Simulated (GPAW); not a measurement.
# 2H-WTe2 monolayer: work function by functional and basis, part 2 of 2

How far do functional and basis move the work function of 2H-WTe2 monolayer? Where a layer proves gapped, the work function hangs on where the smearing puts the Fermi level, and the band edges take its place.

GPAW 26.7.0; GPAW, PAW setups; layer in a repeated cell with vacuum, relaxation of atoms and in-plane cell (the session's first sound run).

So far, upper work function (eV): step 3 (plane waves, PBE) 4.16; step 6 (self-consistent run: xc = "vdW-DF2", GPAW, PAW setups, GPAW) 4.50; step 7 (OptPBE vdW: xc = "optPBE-vdW", GPAW, PAW setups, GPAW) 4.38; step 8 (self-consistent run: xc = "revPBE") 4.05; step 9 (real-space grid: mode = "fd", PBE, GPAW) 4.16.

### 10. Atomic orbitals: mode = "lcao"

Atom-centred orbitals end a few angstrom from the surface, which tests how much the density's tail matters.

The input, run.py:

```python
import json
import numpy as np
from ase import Atoms
from gpaw import GPAW

slab = Atoms(
    ['Te', 'W', 'Te'],
    positions=[
        [-0.00000, 2.04935, 7.00000],
        [0.00000, -0.00000, 8.81240],
        [-0.00000, 2.04935, 10.62479]],
    cell=[[3.54959, -0.0, 0.0], [-1.7748, 3.07404, 0.0], [0.0, 0.0, 17.6248]],
    pbc=[True, True, False])

slab.calc = GPAW(mode='lcao', basis='dzp', h=0.18, xc='PBE', kpts={'size': (9, 9, 1), 'gamma': True},
                 occupations={'name': 'fermi-dirac', 'width': 0.05}, nbands='120%',
                 convergence={'density': 1e-05}, maxiter=200,
                 poissonsolver={'dipolelayer': 'xy'},
                 symmetry={'tolerance': 1e-3}, txt='slab.txt')
result = {}
energy = slab.get_potential_energy()
fermi = slab.calc.get_fermi_level()
v = slab.calc.get_electrostatic_potential().mean((0, 1)) - fermi
n = slab.calc.get_pseudo_density().mean((0, 1))
L = slab.cell[2, 2]
z = np.arange(len(v)) * L / len(v)
low, high = slab.positions[:, 2].min(), slab.positions[:, 2].max()
below, above = np.interp([low - 4.8, high + 4.8], z, v)
slopes = [np.interp(x, z, np.gradient(v, z)) for x in (low - 4.8, high + 4.8)]
eps = np.array([[slab.calc.get_eigenvalues(k, s) for k in range(len(slab.calc.get_ibz_k_points()))]
                for s in range(slab.calc.get_number_of_spins())]) - fermi
top, bottom = eps[eps < 0].max(), eps[eps > 0].min()
dipole = slab.get_dipole_moment()[2]
print(f'energy {energy:.4f} eV, Fermi level {fermi:.4f} eV, dipole {dipole:.5f} e A')
print(f'potential 4.8 A off the faces, from the Fermi level: lower {below:.4f} eV, upper {above:.4f} eV')
print(f'slope of the potential there: lower {slopes[0]:.5f}, upper {slopes[1]:.5f} eV/A')
print(f'nearest levels on the mesh: {top:.4f} and {bottom:.4f} eV')
print('magnetic moment', round(slab.get_magnetic_moment(), 3))
result.update(energy=energy, fermi=fermi, dipole=dipole, below=below, above=above, slopes=slopes, edges=[top, bottom],
              z=z.tolist(), v=v.tolist(), n=n.tolist(), positions=slab.positions.tolist(),
              forces=slab.get_forces(apply_constraint=False).tolist(), moments=slab.get_magnetic_moments().tolist())
json.dump(result, open('result.json', 'w'))
```

On the command line:

```console
$ OMP_NUM_THREADS=1 OPENBLAS_NUM_THREADS=1 python run.py
```

Wall time 34 s (1 thread of Arm Neoverse V2, shared host); peak memory 0.27 GiB.

Numbers from this step:

* dipole along the normal: -9.70e-5 e·Å
* levels nearest the Fermi level on the mesh: -0.5302, 0.5296 eV from the Fermi level
* upper work function: 3.977 eV
* lower work function: 3.976 eV
* upper ionisation energy: 4.507 eV

Electrostatic potential energy of an electron (without an applied field's), less the Fermi level, planar mean against z:

| z (Å) | electrostatic potential energy of an electron (without an applied field's), less the Fermi level, planar mean (eV) |
| --- | --- |
| 0.0 | 3.98 |
| 0.5 | 3.98 |
| 1.0 | 3.98 |
| 1.5 | 3.98 |
| 2.0 | 3.98 |
| 2.5 | 3.98 |
| 3.0 | 3.98 |
| 3.5 | 3.98 |
| 4.0 | 3.97 |
| 4.5 | 3.96 |
| 5.0 | 3.83 |
| 5.5 | 3.15 |
| 6.0 | 0.190 |
| 6.5 | -9.66 |
| 7.0 | -21.1 |
| 7.5 | -10.8 |
| 8.0 | -5.62 |
| 8.5 | -14.5 |
| 9.0 | -17.1 |
| 9.5 | -6.82 |
| 10.0 | -8.05 |
| 10.5 | -20.2 |
| 11.0 | -13.5 |
| 11.5 | -1.37 |
| 12.0 | 2.74 |
| 12.5 | 3.75 |
| 13.0 | 3.95 |
| 13.5 | 3.98 |
| 14.0 | 3.98 |
| 14.5 | 3.98 |
| 15.0 | 3.98 |
| 15.5 | 3.98 |
| 16.0 | 3.98 |
| 16.5 | 3.98 |
| 17.0 | 3.98 |
| 17.5 | 3.98 |

The highest filled level lies 0.530 eV under the Fermi level, so the ionisation energy from the upper face is 3.977 + 0.530 = 4.507 eV, against 4.699 eV in the base run.

### 11. The ladder

Times are for 1 thread of Arm Neoverse V2, shared host. Results by setting:

| no. | run | upper ionisation energy (eV) | time | memory (GiB) |
| --- | --- | --- | --- | --- |
| 1 | pw | 4.699 | 19 s | 0.19 |
| 2 | LDA | 4.980 | 18 s | 0.19 |
| 3 | RPBE | 4.586 | 20 s | 0.2 |
| 4 | vdW DF2 | 5.048 | 27 s | 0.35 |
| 5 | optPBE vdW | 4.926 | 26 s | 0.35 |
| 6 | revPBE | 4.591 | 19 s | 0.2 |
| 7 | fd | 4.703 | 40 s | 0.37 |
| 8 | lcao | 4.507 | 34 s | 0.27 |

### 12. Side by side

Results and costs are gathered.

This step: comparison of work functions, dipole and cost (GPAW 26.7.0).

Ladder, by row:

| step | code | work function, upper (eV) | work function, lower (eV) | dipole (e Å) | wall time (s) | peak memory (GiB) | threads |
| --- | --- | --- | --- | --- | --- | --- | --- |
| pw | GPAW | 4.16 | 4.159 | -5.79e-4 | 19.08 | 0.19 | 1 |
| LDA | GPAW | 4.446 | 4.445 | -5.88e-4 | 18.21 | 0.19 | 1 |
| RPBE | GPAW | 4.046 | 4.045 | -5.76e-4 | 19.79 | 0.2 | 1 |
| vdW-DF2 | GPAW | 4.503 | 4.502 | -5.77e-4 | 26.61 | 0.35 | 1 |
| optPBE-vdW | GPAW | 4.385 | 4.384 | -5.77e-4 | 26.17 | 0.35 | 1 |
| revPBE | GPAW | 4.051 | 4.05 | -5.77e-4 | 18.75 | 0.2 | 1 |
| fd | GPAW | 4.163 | 4.162 | -9.69e-5 | 40.17 | 0.37 | 1 |
| lcao | GPAW | 3.977 | 3.976 | -9.70e-5 | 33.75 | 0.27 | 1 |

### 13. Outcome

| Quantity | Value |
| --- | --- |
| work function, both faces (Fermi level placed in the gap by the smearing) | 4.16 eV |
| ionisation energy from the upper face (highest filled level on the mesh) | 4.70 eV |
| electron affinity from the upper face (lowest empty Kohn-Sham level on the mesh) | 3.62 eV |
| dipole along the normal | -5.8e-4 e Å, near the numerical noise |

What this shows: With plane waves and PBE the ionisation energy from the upper face is 4.70 eV and the Kohn-Sham electron affinity 3.62 eV. The levels nearest the Fermi level on the mesh lie 1.08 eV apart, so the slab is gapped there: the smearing puts the Fermi level inside the gap, and from either face the ionisation energy is the work function plus 0.54 eV. Both are Kohn-Sham levels on the mesh, and semilocal gaps are too small, so the affinity tends to come out too large and the ionisation energy too small. Work functions of a gapped slab move with the place of the Fermi level in the gap; over the runs without a planted fault the highest filled level on the mesh lies 4.51 (lcao) to 5.05 eV (vdW-DF2) under the upper vacuum level. With elements this heavy, spin-orbit coupling can move band edges by tenths of an eV. The small printed dipole stands for a step of 9.6 meV from the lower to the upper face, and the probes find 1.4 meV; values this small are near the numerical noise of both. The layer's cell and atoms come from the relaxation; spin-orbit coupling and temperature are left out.

[Logs are printed without paths, hosts, clocks, repeated set-up lines and the standing remarks that a program may print on its own settings, such as how far it seeks lower states.]

[Hosts, paths, dates, database ids (printed as entryN), source tags and the programs' standing remarks are cut or masked in the printed files.]
